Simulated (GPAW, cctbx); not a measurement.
# What do these deviations say about the bonding?

NbRh3, Pm-3m (no. 221), a = 3.8977 Å, b = 3.8977 Å, c = 3.8977 Å, α = 90.00°, β = 90.00°, γ = 90.00°.

| atom | mult. | x | y | z |
| --- | --- | --- | --- | --- |
| Rh1 | 3 | 0 | 1/2 | 1/2 |
| Nb1 | 1 | 0 | 0 | 0 |

The structure was built from the Cu3Au structure type, with a starting volume within about 10 % of a database entry's, and then relaxed; it need not be the stable form.

Absolute values of the static structure factors of the conventional cell from DFT (PBE, GPAW) against free spherical atoms, in electrons:

| hkl | d (Å) | free atoms | crystal |
| --- | --- | --- | --- |
| 010 | 3.898 | 4.19 | 4.34 |
| 011 | 2.756 | 3.89 | 4.05 |
| 111 | 2.250 | 135.47 | 134.70 |
| 020 | 1.949 | 128.22 | 127.56 |
| 021 | 1.743 | 3.05 | 3.02 |
| 121 | 1.591 | 2.85 | 2.71 |
| 022 | 1.378 | 108.91 | 108.97 |
| 122 | 1.299 | 2.38 | 2.22 |
| 030 | 1.299 | 2.38 | 2.30 |
| 031 | 1.233 | 2.27 | 2.24 |

**Question.** Which way does charge move, and which reflections show it best?

Project each element's phase sum on the total phase. |F| rises if density moves to atoms that scatter in phase and falls if it moves to atoms that scatter against it; the rule is for low angles, since changes of shape take over beyond. Where all elements are in phase the terms compete, and the compactness of the donor's and the acceptor's density matters too.

| hkl | Rh in phase | Nb in phase | change (e) | (%) |
| --- | --- | --- | --- | --- |
| 010 | +1.0 | -1.0 | +0.15 | +3.5 |
| 011 | +1.0 | -1.0 | +0.16 | +4.2 |
| 111 | +3.0 | +1.0 | -0.77 | -0.6 |
| 020 | +3.0 | +1.0 | -0.66 | -0.5 |
| 021 | +1.0 | -1.0 | -0.03 | -1.0 |
| 121 | +1.0 | -1.0 | -0.14 | -4.9 |
| 022 | +3.0 | +1.0 | +0.06 | +0.1 |
| 122 | +1.0 | -1.0 | -0.16 | -6.9 |

Low-angle reflections that set elements apart and change by more than 0.05 e: 010 and 011 (021 hardly moves and tells little). The signs fit a gain of density on Rh and a loss on Nb. The best witness is 011, +4.2 %, where Rh enters with +1.0. The real-space density agrees: Voronoi charges Rh -0.11, Nb +0.33 e. The shortest bond, Rh–Rh, has Δρ = +0.05 e/Å³ at its midpoint.

Run times and hardware (NbRh3), on shared hosts:

| program | run | level | atoms | k-mesh | cutoff | hardware | wall time |
| --- | --- | --- | --- | --- | --- | --- | --- |
| GPAW | relaxation | PBE | 4 | 5×5×5 | 570 eV | 4 MPI ranks of Arm Neoverse N1 | 50 s |
| GPAW | SCF and density | PBE | 4 | 6×6×6 | 450 eV | 4 MPI ranks of Arm Neoverse N1 | 19 s |
| cctbx | structure factors | – | – | – | – | 1 thread of Arm Neoverse N1 | 0.48 s |

Each time is that of one step. Some steps read the files of earlier runs, which need not all be listed here.
